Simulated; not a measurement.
**AlN/MgO: a barrier between doped leads**

How does the resistance of AlN/MgO depend on the carrier density? The lead is AlN rock salt(001) and the layer set into it MgO rock salt(001), on a common net of side 3.005 Å (+4.4 % and +0.0 % against typed lattice constants near PBE's). Layer spacings come from each crystal relaxed along the normal on that net, and the joins take the mean spacing. The first steps treat the bulk crystals alone.

Program: an electronic-structure code. Level of theory: PBE DFT, plane waves, PAW files, in the first sound run; inputs show where later runs differ. Results are calculated unless marked as measured.

This is a report of a sequence of runs, with most program output left out.

## Step 1: The structure

It takes space group Fm-3m (No. 225, cubic). Conventional cell: a = 4.250 Å, b = 4.250 Å, c = 4.250 Å, α = 90.00°, β = 90.00°, γ = 90.00°. O has 6 Mg at 2.12 to 2.13 Å nearest. Mg has 6 O at 2.12 to 2.13 Å nearest. Farther neighbours and most contacts between anions are not listed.

## Step 2: Relaxing along the normal, strain -0.0001, crystal MgO rock salt(001)

The crystal is held to the common net and relaxed along the normal.

The input, input.yaml:

```yaml
crystal:
  lattice:
    - [3.005, 0.0, 0.0]
    - [0.0, 3.005, 0.0]
    - [0.0, 0.0, 4.2502017715]
  atoms:
    - { symbol: O, position: [0.0, 0.0, 0.0] }
    - { symbol: Mg, position: [0.5, 0.5, 0.0] }
    - { symbol: O, position: [0.5, 0.5, 0.5] }
    - { symbol: Mg, position: [0.0, 0.0, 0.5] }
kpoints:
  mp_grid: { grid: [8, 8, 6] }
scf:
  occupations: { method: fixed }
  max_iter: 120
hamiltonian:
  xc: pbe
output: {}
relax:
  f_tol: 0.01
  max_steps: 40
  cell: { fix: [a, b, angles] }
```

Launch:

```
dft run input.yaml --threads 4 --pin off --max-ram 16384MiB --backend cpu --events-out ev --progress --plain --runs-dir out
```

It took 2.3 s on 4 threads of Arm Neoverse V1, shared host; peak memory 0.33 GiB.

Relaxation path:

```
step  energy less that of the first step (eV)  largest force component (eV/Å)  pressure (GPa)  volume (Å³)
   1                                   0.0000                          0.0000            0.42        38.38
   2                                   0.0000                          0.0000            0.35        38.39
   3                                   0.0001                          0.0000            0.19        38.43
  4*                                   0.0000                          0.0000            0.20        38.43
```

Relaxation steps marked * repeat the geometry before them on a plane-wave basis chosen anew for their cell, so energy and pressure can jump there.

The run keeps the 32 symmetry operations that it works with, so distortions that break them were not tested.

```
     cell as run  before  after  change
           a (Å)   3.005  3.005  +0.0 %
           b (Å)   3.005  3.005  +0.0 %
           c (Å)   4.250  4.256  +0.1 %
volume (Å³/atom)    9.59   9.61  +0.1 %
```

Final coordinates:

```xyz
4
Lattice="3.0050 0.0000 0.0000 0.0000 3.0050 0.0000 0.0000 0.0000 4.2563" Properties=species:S:1:pos:R:3 pbc="T T T"
O     0.0000    0.0000    0.0000
Mg    1.5025    1.5025    0.0000
O     1.5025    1.5025    2.1281
Mg    0.0000    0.0000    2.1281
```

This step gave:

* free energy: -4988.2777 eV
* Fermi energy: 7.792 eV
* pressure: 0.2012 GPa

The cell grew by 0.1 % in volume.

## Step 3: Band edges, strain -0.0001, crystal MgO rock salt(001)

The band edges of this cell are searched, off the mesh as well.

input.yaml, as its differences from that of step 2:

```diff
@@ -4,3 +4,3 @@
     - [0.0, 3.005, 0.0]
-    - [0.0, 0.0, 4.2502017715]
+    - [0.0, 0.0, 4.2562817074]
   atoms:
@@ -12,2 +12,3 @@
   mp_grid: { grid: [8, 8, 6] }
+  band_path: { path: [VBM, CBM], npoints: 24 }
 scf:
@@ -17,6 +18,7 @@
   xc: pbe
-output: {}
-relax:
-  f_tol: 0.01
-  max_steps: 40
-  cell: { fix: [a, b, angles] }
+output:
+  eigenvalues: true
+checkpoint:
+  write: MgO.run
+  compress: false
+  write_wavefunctions: false
```

Wall time 1.6 s (4 threads); peak memory 0.3 GiB.

This step gave:

| Item | Value |
| --- | --- |
| free energy | -4988.2779 eV |
| gap on the k-mesh | 4.471 eV |
| gap on path | 4.471 eV, by band count; negative where bands overlap |
| edge places on path | 0, 0 1/A along the path |

Levels at VBM (eV): -3.94, -1.30, -1.30, 0.00, 0.00, 0.00, 4.47.

The searched edges give 4.47 eV, as on the mesh.

## Step 4: Relaxing along the normal, strain 0.0442, crystal AlN rock salt(001)

System of this step: AlN. The structure is tetragonal, space group I4/mmm (No. 139). The conventional cell has a = 3.005 Å, b = 3.005 Å, c = 3.944 Å, α = 90.00°, β = 90.00°, γ = 90.00°. N has 6 Al at 1.97 to 2.12 Å nearest. Nearest to Al lie 6 N at 1.97 to 2.12 Å. Farther neighbours and most contacts between anions are not listed.

The input, input.yaml:

```yaml
crystal:
  lattice:
    - [3.005, 0.0, 0.0]
    - [0.0, 3.005, 0.0]
    - [0.0, 0.0, 3.9442017715]
  atoms:
    - { symbol: "N", position: [0.0, 0.0, 0.0] }
    - { symbol: Al, position: [0.5, 0.5, 0.0] }
    - { symbol: "N", position: [0.5, 0.5, 0.5] }
    - { symbol: Al, position: [0.0, 0.0, 0.5] }
kpoints:
  mp_grid: { grid: [8, 8, 6] }
scf:
  occupations: { method: fixed }
  max_iter: 120
hamiltonian:
  xc: pbe
output: {}
relax:
  f_tol: 0.01
  max_steps: 40
  cell: { fix: [a, b, angles] }
```

Elapsed: 1.5 s, on 4 threads; peak memory 0.31 GiB.

Little changed from the start: no atom moved by 0.005 Å and no cell edge by 0.1 %.

This step gave:

- free energy: -1847.6773 eV
- Fermi energy: 10.36 eV
- pressure: -10.12 GPa

## Step 5: Band edges, strain 0.0442, crystal AlN rock salt(001)

The band edges of the next crystal.

input.yaml, as its differences from that of step 4:

```diff
@@ -4,3 +4,3 @@
     - [0.0, 3.005, 0.0]
-    - [0.0, 0.0, 3.9442017715]
+    - [0.0, 0.0, 3.9460557924]
   atoms:
@@ -12,2 +12,3 @@
   mp_grid: { grid: [8, 8, 6] }
+  band_path: { path: [VBM, CBM], npoints: 24 }
 scf:
@@ -17,6 +18,7 @@
   xc: pbe
-output: {}
-relax:
-  f_tol: 0.01
-  max_steps: 40
-  cell: { fix: [a, b, angles] }
+output:
+  eigenvalues: true
+checkpoint:
+  write: AlN.run
+  compress: false
+  write_wavefunctions: false
```

Run time: 1.1 s. Hardware: 4 threads; peak memory 0.29 GiB; 3.6 s of CPU time.

Numbers from this step:

| Quantity | Value |
| --- | --- |
| gap on the k-mesh | 3.451 eV |
| gap on path | 3.451 eV, by band count; negative where bands overlap |

Levels at VBM (eV): -6.85, -3.12, -3.12, -0.59, 0.00, 0.00, 3.45, 4.38, 4.78.

The searched edges give 3.45 eV, as on the mesh.

## Step 6: Conductance between doped leads, carrier density 5e20 electrons a cm³

This step: PBE DFT, plane waves, PAW files; ballistic transmission by layer matching, the first crystal as both leads.

System of this step: AlN (10) / MgO (2). The cell holds 24 atoms: 10 N, 10 Al, 2 O and 2 Mg. Cell: a = 3.005 Å, b = 3.005 Å, c = 23.987 Å, α = 90.0°, β = 90.0°, γ = 90.0°. Regions: 0: AlN, 20 atoms (10 N and 10 Al); 1: MgO, 4 atoms (2 O and 2 Mg). The structure's axis is c. The cell carries charge −0.1083.

A background charge fills the lead's band edge, with occupations at 300 K and a denser mesh for the small Fermi surface.

The input, input.yaml:

```yaml
crystal:
  lattice:
    - [3.005, 0.0, 0.0]
    - [0.0, 3.005, 0.0]
    - [0.0, 0.0, 23.9865606694]
  atoms:
    - { symbol: "N", position: [0.0, 0.0, 0.0] }
    - { symbol: Al, position: [0.5, 0.5, 0.0] }
    - { symbol: "N", position: [0.5, 0.5, 0.0822555565] }
    - { symbol: Al, position: [0.0, 0.0, 0.0822555565] }
    - { symbol: "N", position: [0.0, 0.0, 0.164511113] }
    - { symbol: Al, position: [0.5, 0.5, 0.164511113] }
    - { symbol: "N", position: [0.5, 0.5, 0.2467666695] }
    - { symbol: Al, position: [0.0, 0.0, 0.2467666695] }
    - { symbol: "N", position: [0.0, 0.0, 0.329022226] }
    - { symbol: Al, position: [0.5, 0.5, 0.329022226] }
    - { symbol: "N", position: [0.5, 0.5, 0.4112777825] }
    - { symbol: Al, position: [0.0, 0.0, 0.4112777825] }
    - { symbol: "N", position: [0.0, 0.0, 0.493533339] }
    - { symbol: Al, position: [0.5, 0.5, 0.493533339] }
    - { symbol: "N", position: [0.5, 0.5, 0.5757888954] }
    - { symbol: Al, position: [0.0, 0.0, 0.5757888954] }
    - { symbol: "N", position: [0.0, 0.0, 0.6580444519] }
    - { symbol: Al, position: [0.5, 0.5, 0.6580444519] }
    - { symbol: "N", position: [0.5, 0.5, 0.7403000084] }
    - { symbol: Al, position: [0.0, 0.0, 0.7403000084] }
    - { symbol: O, position: [0.0, 0.0, 0.8257888954] }
    - { symbol: Mg, position: [0.5, 0.5, 0.8257888954] }
    - { symbol: O, position: [0.5, 0.5, 0.914511113] }
    - { symbol: Mg, position: [0.0, 0.0, 0.914511113] }
total_charge: -0.1083
kpoints:
  mp_grid: { grid: [16, 16, 3] }
scf:
  occupations: { method: fermi_dirac, width: 0.02585 }
  max_iter: 120
hamiltonian:
  xc: pbe
output:
  eigenvalues: true
  transmission: { leads: [[8, 10]], kmesh: [30, 30] }
  write_potential: true
  write_density: true
  volumetric_format: npy
```

Wall time 6.6 min (4 threads); peak memory 6.6 GiB.

Numbers from this step:

| Property | Result |
| --- | --- |
| free energy | -14224.7836 eV |
| Fermi energy | 14.15 eV |
| transmission at the Fermi level (a spin, zone mean) | 2.41e-4 |
| channels of the lower lead | 0.04111 |
| potential step in the lower lead | 9.7 meV |
| ballistic conductance of the lower lead | 3.14e13 S/m² |
| junction conductance | 5.85e11 S/m² |
| error estimates by source, in the log's order | 0, 0, 105.4, 22.4, 31.8 % |
| resistance-area product beyond the leads | 1.677 Ω um² |

One spin. The transmission, zone mean by energy, zero at the Fermi level of the second SCF:

```
energy (eV)  transmission, zone mean
     -0.259                   7.1e-5
     -0.233                   6.7e-5
     -0.207                   9.6e-4
     -0.181                   1.4e-4
     -0.155                   2.8e-4
     -0.129                   1.3e-4
     -0.103                   1.2e-4
     -0.078                   1.2e-4
     -0.052                   1.4e-4
     -0.026                  0.00447
      0.000                   2.4e-4
      0.026                   3.7e-4
      0.052                   2.7e-4
      0.078                   2.8e-4
      0.103                   3.0e-4
      0.129                   3.7e-4
      0.155                   4.4e-4
      0.181                  0.00124
      0.207                  0.00128
      0.233                  0.00150
      0.259                  0.00110
```

One spin. Table of open channels, zone mean by energy, zero at the Fermi level of the second SCF:

```
energy (eV)  open channels, zone mean
     -0.259                    0.0144
     -0.233                    0.0144
     -0.207                    0.0144
     -0.181                    0.0233
     -0.155                    0.0233
     -0.129                    0.0233
     -0.103                    0.0233
     -0.078                    0.0278
     -0.052                    0.0278
     -0.026                    0.0322
      0.000                    0.0411
      0.026                    0.0411
      0.052                    0.0411
      0.078                    0.0411
      0.103                    0.0411
      0.129                    0.0478
      0.155                    0.0567
      0.181                      0.07
      0.207                    0.0789
      0.233                    0.0833
      0.259                    0.0833
```

Transmission over k1 and k2. At 0.0000 eV from the Fermi level.

Ten even steps from '_' (0.00 × 1e-2) to '@' (1.22 × 1e-2), each cell a mean:
```
____________________________________________________________
____________________________________________________________
____________________________________________________________
____________________________________________________________
____________________________________________________________
____________________________________________________________
____________________________________________________________
____________________________________________________________
____________________________::%%::__________________________
__________________________::==**==::________________________
________________________%%==##@@##==%%______________________
________________________..::++##++::..______________________
____________________________::##::__________________________
______________________________::____________________________
____________________________________________________________
____________________________________________________________
____________________________________________________________
____________________________________________________________
____________________________________________________________
____________________________________________________________
____________________________________________________________
____________________________________________________________
```
Columns: k1 (b1) from -0.5 to 0.467; rows upwards: k2 (b2) from -0.5 to 0.467.

Open channels of the lower lead over k1 and k2. At 0.0000 eV from the Fermi level.

Values, 12 rows by 16 columns, each cell a mean:
```
0.00 0.00 0.00 0.00 0.00 0.00 0.00 0.00 0.00 0.00 0.00 0.00 0.00 0.00 0.00 0.00
0.00 0.00 0.00 0.00 0.00 0.00 0.00 0.00 0.00 0.00 0.00 0.00 0.00 0.00 0.00 0.00
0.00 0.00 0.00 0.00 0.00 0.00 0.00 0.00 0.00 0.00 0.00 0.00 0.00 0.00 0.00 0.00
0.00 0.00 0.00 0.00 0.00 0.00 0.00 0.00 0.00 0.00 0.00 0.00 0.00 0.00 0.00 0.00
0.00 0.00 0.00 0.00 0.00 0.00 0.01 0.41 0.60 0.15 0.00 0.00 0.00 0.00 0.00 0.00
0.00 0.00 0.00 0.00 0.00 0.00 0.49 1.00 1.00 0.92 0.11 0.00 0.00 0.00 0.00 0.00
0.00 0.00 0.00 0.00 0.00 0.00 0.27 0.91 1.00 0.65 0.05 0.00 0.00 0.00 0.00 0.00
0.00 0.00 0.00 0.00 0.00 0.00 0.00 0.11 0.20 0.01 0.00 0.00 0.00 0.00 0.00 0.00
0.00 0.00 0.00 0.00 0.00 0.00 0.00 0.00 0.00 0.00 0.00 0.00 0.00 0.00 0.00 0.00
0.00 0.00 0.00 0.00 0.00 0.00 0.00 0.00 0.00 0.00 0.00 0.00 0.00 0.00 0.00 0.00
0.00 0.00 0.00 0.00 0.00 0.00 0.00 0.00 0.00 0.00 0.00 0.00 0.00 0.00 0.00 0.00
0.00 0.00 0.00 0.00 0.00 0.00 0.00 0.00 0.00 0.00 0.00 0.00 0.00 0.00 0.00 0.00
```
Columns: k1 (b1) from -0.5 to 0.467; rows upwards: k2 (b2) from -0.5 to 0.467.

G = 5.9e11 S/m² (1/G = 1.71 Ω µm²). The largest error estimate is 105 %, from the mesh across the current. In the worse lead the potential repeats within 9.7 meV, which the program lets pass, though it still puts 22 % of error on the junction's conductance through them.

## Step 7: Conductance between doped leads, carrier density 1e20 electrons a cm³

Another carrier density.

input.yaml, as its differences from that of step 6:

```diff
@@ -30,3 +30,3 @@
     - { symbol: Mg, position: [0.0, 0.0, 0.914511113] }
-total_charge: -0.1083
+total_charge: -0.02166
 kpoints:
```

It took 5 min on 4 threads; peak memory 5.4 GiB.

Numbers from this step:

One spin. Transmission, zone mean against energy, zero at the Fermi level of the second SCF:

```
energy (eV)  transmission, zone mean
     -0.259                        0
     -0.233                        0
     -0.207                        0
     -0.181                        0
     -0.155                        0
     -0.129                        0
     -0.103                   1.1e-6
     -0.078                   2.2e-6
     -0.052                   5.9e-6
     -0.026                   1.1e-5
      0.000                   1.5e-5
      0.026                   2.1e-5
      0.052                   2.6e-5
      0.078                   3.2e-5
      0.103                   4.2e-5
      0.129                   5.0e-5
      0.155                   6.4e-5
      0.181                   7.8e-5
      0.207                   9.2e-5
      0.233                   1.1e-4
      0.259                   1.3e-4
```

One spin. The open channels, zone mean by energy, zero at the Fermi level of the second SCF:

```
energy (eV)  open channels, zone mean
     -0.259                         0
     -0.233                         0
     -0.207                         0
     -0.181                         0
     -0.155                         0
     -0.129                         0
     -0.103                   0.00111
     -0.078                   0.00111
     -0.052                   0.00556
     -0.026                   0.00556
      0.000                      0.01
      0.026                      0.01
      0.052                      0.01
      0.078                    0.0144
      0.103                    0.0144
      0.129                    0.0144
      0.155                    0.0233
      0.181                    0.0233
      0.207                    0.0233
      0.233                    0.0233
      0.259                    0.0278
```

Transmission over k1 and k2. At 0.0000 eV from the Fermi level.

Ten even steps from '0' (0.00 × 1e-3) to '9' (2.97 × 1e-3), each cell a mean:
```
000000000000000000000000000000
000000000000000000000000000000
000000000000000000000000000000
000000000000000000000000000000
000000000000000000000000000000
000000000000000000000000000000
000000000000000000000000000000
000000000000000000000000000000
000000000000000000000000000000
000000000000000300000000000000
000000000000005950000000000000
000000000000000500000000000000
000000000000000000000000000000
000000000000000000000000000000
000000000000000000000000000000
000000000000000000000000000000
000000000000000000000000000000
000000000000000000000000000000
000000000000000000000000000000
000000000000000000000000000000
000000000000000000000000000000
000000000000000000000000000000
```
Columns: k1 (b1) from -0.5 to 0.467; rows upwards: k2 (b2) from -0.5 to 0.467.

Open channels of the lower lead over k1 and k2. At 0.0000 eV from the Fermi level.

Ten even steps from '0' (0.00) to '9' (1.00), each cell a mean:
```
000000000000000000000000000000
000000000000000000000000000000
000000000000000000000000000000
000000000000000000000000000000
000000000000000000000000000000
000000000000000000000000000000
000000000000000000000000000000
000000000000000000000000000000
000000000000000000000000000000
000000000000004440000000000000
000000000000009990000000000000
000000000000007770000000000000
000000000000000000000000000000
000000000000000000000000000000
000000000000000000000000000000
000000000000000000000000000000
000000000000000000000000000000
000000000000000000000000000000
000000000000000000000000000000
000000000000000000000000000000
000000000000000000000000000000
000000000000000000000000000000
```
Columns: k1 (b1) from -0.5 to 0.467; rows upwards: k2 (b2) from -0.5 to 0.467.

G = 1.4e10 S/m² (1/G = 71.6 Ω µm²), 0.024 times the step before of this kind. The largest error estimate is 121 %, from the leads' distance from neutrality. In the worse lead the potential repeats within 13 meV, which the program lets pass, though it still puts 31 % of error on the junction's conductance through them.

(Continued in part 2 of 2.)

[Logs are printed without paths, hosts, clocks, repeated set-up lines and the standing remarks that a program may print on its own settings, such as how far it seeks lower states.]

[Hosts, paths, dates, database ids (printed as entryN), source tags and the programs' standing remarks are cut or masked in the printed files.]
